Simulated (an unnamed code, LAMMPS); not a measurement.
# Liquid Al at 1300 K (112 atoms): cost and accuracy of settings, part 2 of 3

Aim: see how far forces, energy and pressure of liquid Al at 1300 K (112 atoms) move when the settings change, and what each change costs. A setting counts as converged where the r.m.s. difference of forces stays under 1 % of the r.m.s. force.

unnamed code; Kohn-Sham DFT, PBE, PAW (set soft_2), plane waves.

The cell: 112 Al. The network of bonds at the start is that of the classical potential that made the cell.

So far. Step 4 (Cutoff 500 eV): Forces differ from the reference by 0.15 meV/Å r.m.s., 0.015 % of their size, well within a tolerance of 1 %; the energy by -0.41 meV/atom.

**5. Support functions high**

With localised support functions most steps grow linearly with size, though the diagonalisation grows faster unless the density matrix is cut; this run measures error and cost at this size. The level high gives here a grid of 60×60×60 points and a radius of 4.82 Å.

This step: Kohn-Sham DFT, PBE, PAW (set soft_2), localised support functions (high) (unnamed code).

Input file input.yaml:

```yaml
crystal:
  lattice:
    - [12.94784, 0.0, 0.0]
    - [0.0, 12.94784, 0.0]
    - [0.0, 0.0, 12.94784]
  atoms:
    [... the 112 atom lines of step 3 ...]
kpoints:
  mp_grid: { grid: [2, 2, 2] }
hamiltonian:
  xc: pbe
scf:
  occupations: { method: fermi_dirac, width: 0.1 }
  eigensolver: { kind: { support_functions: { accuracy: high } } }
  max_iter: 150
output:
  forces: true
  stress: true
```

On the command line:

```bash
$ dft run input.yaml --threads 4 --pin off --max-ram 8192MiB --backend cpu --events-out ev --progress --plain --runs-dir out
```

Numbers of over 12 decimals in the logs are rounded to 6 here.

Log:

```text
Warning: scf.eigensolver.kind.support_functions: disabling space-group detection — the functions' gradient is summed over unrotated k-points, so no spatial operation reduces the k-mesh or symmetrises the density; time reversal is kept, so that k and −k are solved as one point where they differ and the mesh holds both, and exact exchange and, on two spinor components, a DFT+U term hold to it where the run has them: [...]
settings of this run that can trade accuracy for cost: scf.eigensolver.kind.support_functions [...]
[...]
Crystal: 112 atoms, lattice volume = 2170.661 Å³
Basis set: ecut = 420 eV, 42499 PW (Γ), exchange–correlation on 180×180×180 points (8 copies of the dense FFT grid, shifted against one another)
Bands: 202, of which v1, the nominal top of the filled ones, is band 168 counted from 1 (167 counted from 0)
Symmetry: 1 space group operations
k-points: 8
[...]
Eigensolver: Support functions (high, 60×60×60 points, laid for a spacing of at most 0.228497 Å, radius 4.817626 Å, 1 species' potentials softened for the grid, 1 wholly corrected for its errors in the mean over positions, 1 with the egg-box correction, energy correction by stochastic trace)
[...]
SCF iter   1: F=—  HF=-60128.279977 eV  |F-HF|=—  |Δ(HF+E_count)|=         —  Δρ=2.02e-2  dr2=2.87e1  ethr=1.00e-1
[...]
SCF iter   9: F=—  HF=-60161.729995 eV  |F-HF|=—  |Δ(HF+E_count)|=   1.70e-4  Δρ=1.74e-6  dr2=1.89e-7  ethr=7.64e-10  κ⁻¹=2.7e-8(r=6)
SCF iter  10: F=-60161.730405 eV  HF=-60161.730405 eV  |F-HF|=1.51e-9  |Δ(HF+E_count)|=   4.10e-4  Δρ=5.82e-7  dr2=9.48e-9  ethr=5.61e-11
SCF 1 converged in 10 iterations: F = -60161.734090 eV  dr2 = 9.48e-9
[...]
SCF converged after 10 iterations
Stability not checked: this state was not tested for a lower state beside it, because the mixer in use, unlike msr1, does not test its closes by its own steps (another_mixer; see scf.mixing.algorithm and scf.lower_state_search)
Free energy (F): -60161.734090 eV
[...]
Internal energy: -60160.223396 eV  (E = F + TS)
E sigma→0 (E₀):  -60160.978743 eV
Entropy (-TS):   -1.510694 eV (-13.488 meV/atom)
Fermi energy:    6.181086 eV
[...]
Σ components = -60161.734090   (vs F -60161.734090, Δ=0.00e0)
--- Forces (eV/Å), atoms counted from 1 ---
  atom   1  Al    -0.57882615    -1.53409184     0.45625664
  atom   2  Al     1.53278727     3.70920226     0.95634082
  atom   3  Al     0.72607452     0.10970141    -0.19457050
  atom   4  Al     1.42131886     0.06496403    -1.00924972
[...]
atom 112  Al    -0.12874386    -0.59863896    -0.22919663
  max |Σ_I F_I| component: 4.37e-4 eV/Å
--- Stress (GPa, compression-positive) ---
        1.496143       0.489213      -0.289845
        0.489213       0.983411      -0.343923
       -0.289844      -0.343924       2.240100
  P = ⅓ Tr σ = 1.5732 GPa (15.732 kbar)
--- Band table (eV; the first three rows and the last of 8) ---
[...]
guard bands above this table: 5 of the run's 202 bands (output.publish_guard_bands: true publishes all)
[...]
```

Elapsed: 2.2 min, on 4 threads of Intel Xeon Platinum 8488C (Sapphire Rapids), shared host; peak memory 3.7 GiB; 7.8 min of CPU time.

The program notes that the band table was not solved further than the SCF left it and it switched symmetry off.

Keys that differ from the reference: support_functions.accuracy = "high" and scf.max_iter = 150.

Forces differ from the reference by 0.23 meV/Å r.m.s., 0.022 % of their size, well within a tolerance of 1 %; the energy by -0.59 meV/atom.

**6. Γ point alone**

Γ alone is the cheapest sampling; it is sound only if the cell is large enough.

This step: Kohn-Sham DFT, PBE, PAW (set soft_2), plane waves (unnamed code).

input.yaml, the sections that differ from step 5:

```yaml
kpoints:
  mp_grid: { grid: [1, 1, 1] }
scf:
  occupations: { method: fermi_dirac, width: 0.1 }
output:
  forces: true
  stress: true
  populations: true
  dos:
    method: { smearing: { sigma: 0.1 } }
    de: 0.1
    projected: { site_lists: { Al: [Al] } }
  eigenvalues: true
# crystal, hamiltonian: as in step 5
```

Log:

```text
[...]
Crystal: 112 atoms, lattice volume = 2170.661 Å³
Basis set: ecut = 420 eV, 42499 PW (Γ), exchange–correlation on 180×180×180 points (8 copies of the dense FFT grid, shifted against one another)
Bands: 280, of which v1, the nominal top of the filled ones, is band 168 counted from 1 (167 counted from 0)
Symmetry: 1 space group operations
[...]
k-points: 1
[...]
SCF iter   1: F=—  HF=-60163.296303 eV  |F-HF|=—  |Δ(HF+E_count)|=         —  Δρ=2.79e-3  dr2=7.16e-1  ethr=1.77e-3  ⟨swp⟩=7.0  Hψ=1431  notcnv=0  defer=25
[...]
SCF iter   7: F=-60163.196074 eV  HF=-60163.196074 eV  |F-HF|=2.01e-8  |Δ(HF+E_count)|=   8.71e-8  Δρ=1.03e-6  dr2=6.38e-8  ethr=2.98e-11  ⟨swp⟩=15.0  Hψ=1485  notcnv=0
SCF 1 converged in 7 iterations: F = -60163.196074 eV  dr2 = 6.38e-8
[...]
SCF converged after 7 iterations
Free energy (F): -60163.196074 eV
[...]
Internal energy: -60161.839867 eV  (E = F + TS)
E sigma→0 (E₀):  -60162.517971 eV
Entropy (-TS):   -1.356207 eV (-12.109 meV/atom)
Fermi energy:    6.016915 eV
[...]
--- Forces (eV/Å), atoms counted from 1 ---
  atom   1  Al    -0.62604201    -1.61553226     0.43986743
  atom   2  Al     1.57757292     3.73654206     1.03988926
  atom   3  Al     0.74223378     0.09050291    -0.18786508
  atom   4  Al     1.37846352     0.04444128    -1.09738307
  atom   5  Al     0.09015965     0.11069955     0.75764268
  atom   6  Al     0.56709798    -1.90786925    -1.46838661
  atom   7  Al    -0.13440399     1.64988620     0.43014906
  atom   8  Al     1.64990468     2.06470629    -1.75573580
  atom   9  Al     0.50592553    -0.06439029     0.20580135
  atom  10  Al     0.46800234     0.52450453     0.06072487
  atom  11  Al    -0.22483745     1.19471258     0.31024117
  atom  12  Al    -0.42106021     1.07278980     0.31499987
  atom  13  Al     1.34794704    -0.11226199    -0.02615305
  atom  14  Al    -0.24504791    -0.35286404     0.01621434
[...]
atom 111  Al    -0.49490500     0.74691816    -2.63295233
  atom 112  Al     0.01071100    -0.60230978    -0.20414632
  max |Σ_I F_I| component: 3.59e-5 eV/Å
--- Stress (GPa, compression-positive) ---
        1.490333       0.457065      -0.248315
        0.457065       0.821143      -0.417005
       -0.248315      -0.417005       2.058074
  P = ⅓ Tr σ = 1.4565 GPa (14.565 kbar)
--- Band table (eV) ---
[...]
--- Löwdin populations: 112 sites ---
  site symbol       q [e]
     0     Al      3.0204
     1     Al      3.1530
     2     Al      2.9436
[...]
111     Al      2.9653
  spilling = 0.012274 (of n_electrons = 336.000000)
```

Wall time 13 s (4 threads); peak memory 2.1 GiB.

Forces differ from the reference by 89 meV/Å r.m.s., 8.7 % of their size, far over a tolerance of 1 %; the energy by -14 meV/atom and the pressure by -0.12 GPa. The setting is coarser than the default on purpose.

**7. Cutoff 250 eV**

A lower cutoff means fewer plane waves; the question is what that does to the forces. It goes from 420 to 250 eV.

input.yaml, as its differences from that of step 6:

```diff
@@ -8,3 +8,3 @@
 kpoints:
-  mp_grid: { grid: [1, 1, 1] }
+  mp_grid: { grid: [2, 2, 2] }
 hamiltonian:
@@ -22 +22,3 @@
   eigenvalues: true
+basis:
+  ecutwfc: "250 eV"
```

Log:

```text
Warning: basis.ecutwfc = 250 eV is below the records' recommended 420 eV, and the density's cutoff is lower with it unless basis.ecutrho_ratio is high enough to keep the records' density cutoff: compare with a run at a higher cutoff
[...]
Crystal: 112 atoms, lattice volume = 2170.661 Å³
Basis set: ecut = 250 eV, 19549 PW (Γ), exchange–correlation on 144×144×144 points (8 copies of the dense FFT grid, shifted against one another)
Bands: 280, of which v1, the nominal top of the filled ones, is band 168 counted from 1 (167 counted from 0)
Symmetry: 1 space group operations
[...]
k-points: 8
[...]
SCF iter   1: F=—  HF=-60150.535271 eV  |F-HF|=—  |Δ(HF+E_count)|=         —  Δρ=2.47e-3  dr2=3.32e-1  ethr=1.77e-3  ⟨swp⟩=6.8  Hψ=11644  notcnv=0  defer=118
[...]
SCF iter   8: F=-60150.584019 eV  HF=-60150.584019 eV  |F-HF|=1.68e-8  |Δ(HF+E_count)|=   7.77e-8  Δρ=1.11e-6  dr2=3.95e-8  ethr=2.98e-11  ⟨swp⟩=13.1  Hψ=10558  notcnv=0
SCF 1 converged in 8 iterations: F = -60150.584019 eV  dr2 = 3.95e-8
[...]
SCF converged after 8 iterations
Free energy (F): -60150.584019 eV
[...]
Internal energy: -60149.081172 eV  (E = F + TS)
E sigma→0 (E₀):  -60149.832595 eV
Entropy (-TS):   -1.502847 eV (-13.418 meV/atom)
Fermi energy:    6.227258 eV
[...]
--- Forces (eV/Å), atoms counted from 1 ---
  atom   1  Al    -0.56059626    -1.55263574     0.44245771
  atom   2  Al     1.54162470     3.83095679     0.97753957
  atom   3  Al     0.70293945     0.12768864    -0.23124590
  atom   4  Al     1.47431324     0.04760571    -1.01859099
  atom   5  Al     0.05047687     0.20132130     0.68404980
  atom   6  Al     0.53738486    -1.88852294    -1.53681653
  atom   7  Al    -0.14979261     1.56298990     0.44582179
  atom   8  Al     1.68397335     2.12939985    -1.74050517
  atom   9  Al     0.42461294    -0.10869364     0.25962334
  atom  10  Al     0.16833929     0.48815952     0.17169780
  atom  11  Al    -0.23150700     1.23182166     0.33905635
  atom  12  Al    -0.49908903     1.08711445     0.27675492
  atom  13  Al     1.24562193    -0.10492037     0.01208781
  atom  14  Al    -0.17692040    -0.47940178    -0.00330690
[...]
atom 111  Al    -0.64531944     0.71418952    -2.60482088
  atom 112  Al    -0.19360387    -0.54598280    -0.23830364
  max |Σ_I F_I| component: 1.96e-4 eV/Å
--- Stress (GPa, compression-positive) ---
        2.307409       0.497508      -0.290762
        0.497508       1.789296      -0.381243
       -0.290762      -0.381243       3.002204
  P = ⅓ Tr σ = 2.3663 GPa (23.663 kbar)
--- Band table (eV; the first three rows and the last of 8) ---
[...]
--- Löwdin populations: 112 sites ---
  site symbol       q [e]
     0     Al      2.9882
     1     Al      3.1482
     2     Al      2.9477
[...]
111     Al      2.9815
  spilling = 0.012593 (of n_electrons = 336.000000)
```

Wall time 64 s (4 threads); peak memory 6.6 GiB; 4.2 min of CPU time.

The program notes that the cutoff lies under the one recommended for these potentials.

Forces differ from the reference by 34 meV/Å r.m.s., 3.3 % of their size, over a tolerance of 1 %; the energy by +99 meV/atom and the pressure by +0.79 GPa. The setting is coarser than the default on purpose.

**8. Support functions low**

With localised support functions most steps grow linearly with size, though the diagonalisation grows faster unless the density matrix is cut; this run measures error and cost at this size. The level low gives here a grid of 54×54×54 points and a radius of 4.03 Å.

This step: Kohn-Sham DFT, PBE, PAW (set soft_2), localised support functions (low) (unnamed code).

input.yaml, the sections that differ from step 7:

```yaml
scf:
  occupations: { method: fermi_dirac, width: 0.1 }
  eigensolver: { kind: { support_functions: { accuracy: low } } }
  max_iter: 150
output:
  forces: true
  stress: true
# crystal, kpoints, hamiltonian: as in step 7
# basis: removed
```

Log:

```text
[...]
Crystal: 112 atoms, lattice volume = 2170.661 Å³
Basis set: ecut = 420 eV, 42499 PW (Γ), exchange–correlation on 180×180×180 points (8 copies of the dense FFT grid, shifted against one another)
Bands: 202, of which v1, the nominal top of the filled ones, is band 168 counted from 1 (167 counted from 0)
Symmetry: 1 space group operations
k-points: 8
[...]
Eigensolver: Support functions (low, 54×54×54 points, laid for a spacing of at most 0.257060 Å, radius 4.025366 Å, 1 species' potentials softened for the grid, 1 wholly corrected for its errors in the mean over positions, 1 with the egg-box correction, energy correction by stochastic trace)
[...]
SCF iter   1: F=—  HF=-60121.987419 eV  |F-HF|=—  |Δ(HF+E_count)|=         —  Δρ=1.94e-2  dr2=2.71e1  ethr=1.00e-1
[...]
SCF iter   8: F=—  HF=-60161.697318 eV  |F-HF|=—  |Δ(HF+E_count)|=   3.67e-3  Δρ=4.04e-6  dr2=6.99e-7  ethr=2.60e-9  κ⁻¹=2.8e-8(r=6)
SCF iter   9: F=-60161.699985 eV  HF=-60161.699985 eV  |F-HF|=8.89e-8  |Δ(HF+E_count)|=   2.67e-3  Δρ=2.65e-6  dr2=3.46e-7  ethr=2.08e-10
SCF 1 converged in 9 iterations: F = -60161.734888 eV  dr2 = 3.46e-7
[...]
SCF converged after 9 iterations
[...]
Free energy (F): -60161.734888 eV
[...]
Internal energy: -60160.225689 eV  (E = F + TS)
E sigma→0 (E₀):  -60160.980288 eV
Entropy (-TS):   -1.509199 eV (-13.475 meV/atom)
Fermi energy:    6.181651 eV
[...]
Σ components = -60161.734888   (vs F -60161.734888, Δ=0.00e0)
--- Forces (eV/Å), atoms counted from 1 ---
  atom   1  Al    -0.57867737    -1.53408936     0.45619138
  atom   2  Al     1.53287660     3.70896942     0.95632041
  atom   3  Al     0.72654624     0.10963703    -0.19426443
  atom   4  Al     1.42156900     0.06513785    -1.00898673
[...]
atom 112  Al    -0.12820779    -0.59847186    -0.22931060
  max |Σ_I F_I| component: 3.88e-3 eV/Å
--- Stress (GPa, compression-positive) ---
        1.497716       0.489319      -0.289647
        0.489319       0.984799      -0.343807
       -0.289647      -0.343807       2.241824
  P = ⅓ Tr σ = 1.5748 GPa (15.748 kbar)
--- Band table (eV; the first three rows and the last of 8) ---
[...]
```

Wall time 61 s (4 threads); peak memory 2.3 GiB; 3.4 min of CPU time.

Keys that differ from the reference: support_functions.accuracy = "low" and scf.max_iter = 150.

Forces differ from the reference by 0.32 meV/Å r.m.s., 0.031 % of their size, well within a tolerance of 1 %; the energy by -0.60 meV/atom.

**9. All settings compared**

Each row is set against the plane-wave reference (Kohn-Sham DFT, PBE, PAW (set soft_2), plane waves; r.m.s. force component 1.02 eV/Å). Energies are set beside the reference only for runs with its functional, potentials and electron count. The program adds a Pulay correction for the finite basis to its stress, so pressure follows the cutoff otherwise than in a code without one. Times are for 4 threads of Intel Xeon Platinum 8488C (Sapphire Rapids), shared host. The reference's time includes the DOS, ELF and grids, which some other runs skip.

```csv
run,"Δ force, r.m.s. (meV/Å)",share of r.m.s. force (%),Δ energy (meV/atom),Δ pressure (GPa),cycles,time,host memory (GiB)
reference,-,-,-,-,7,2.3 min,5.6
cutoff 500 eV,0.151,0.0148,-0.409,-0.0011,7,3.1 min,6.9
support functions high,0.227,0.0222,-0.589,-0.0033,10,2.2 min,3.7
Γ point alone,88.6,8.69,-13.6,-0.12,7,13 s,2.1
cutoff 250 eV,34.1,3.34,99.0,0.790,8,64 s,6.6
support functions low,0.318,0.0312,-0.596,-0.0017,9,61 s,2.3
```

(Part 2 of 3 ends here.)

[Logs are printed without paths, hosts, clocks, repeated set-up lines and the standing remarks that a program may print on its own settings, such as how far it seeks lower states.]

[Hosts, paths, dates, database ids (printed as entryN), source tags and the programs' standing remarks are cut or masked in the printed files.]
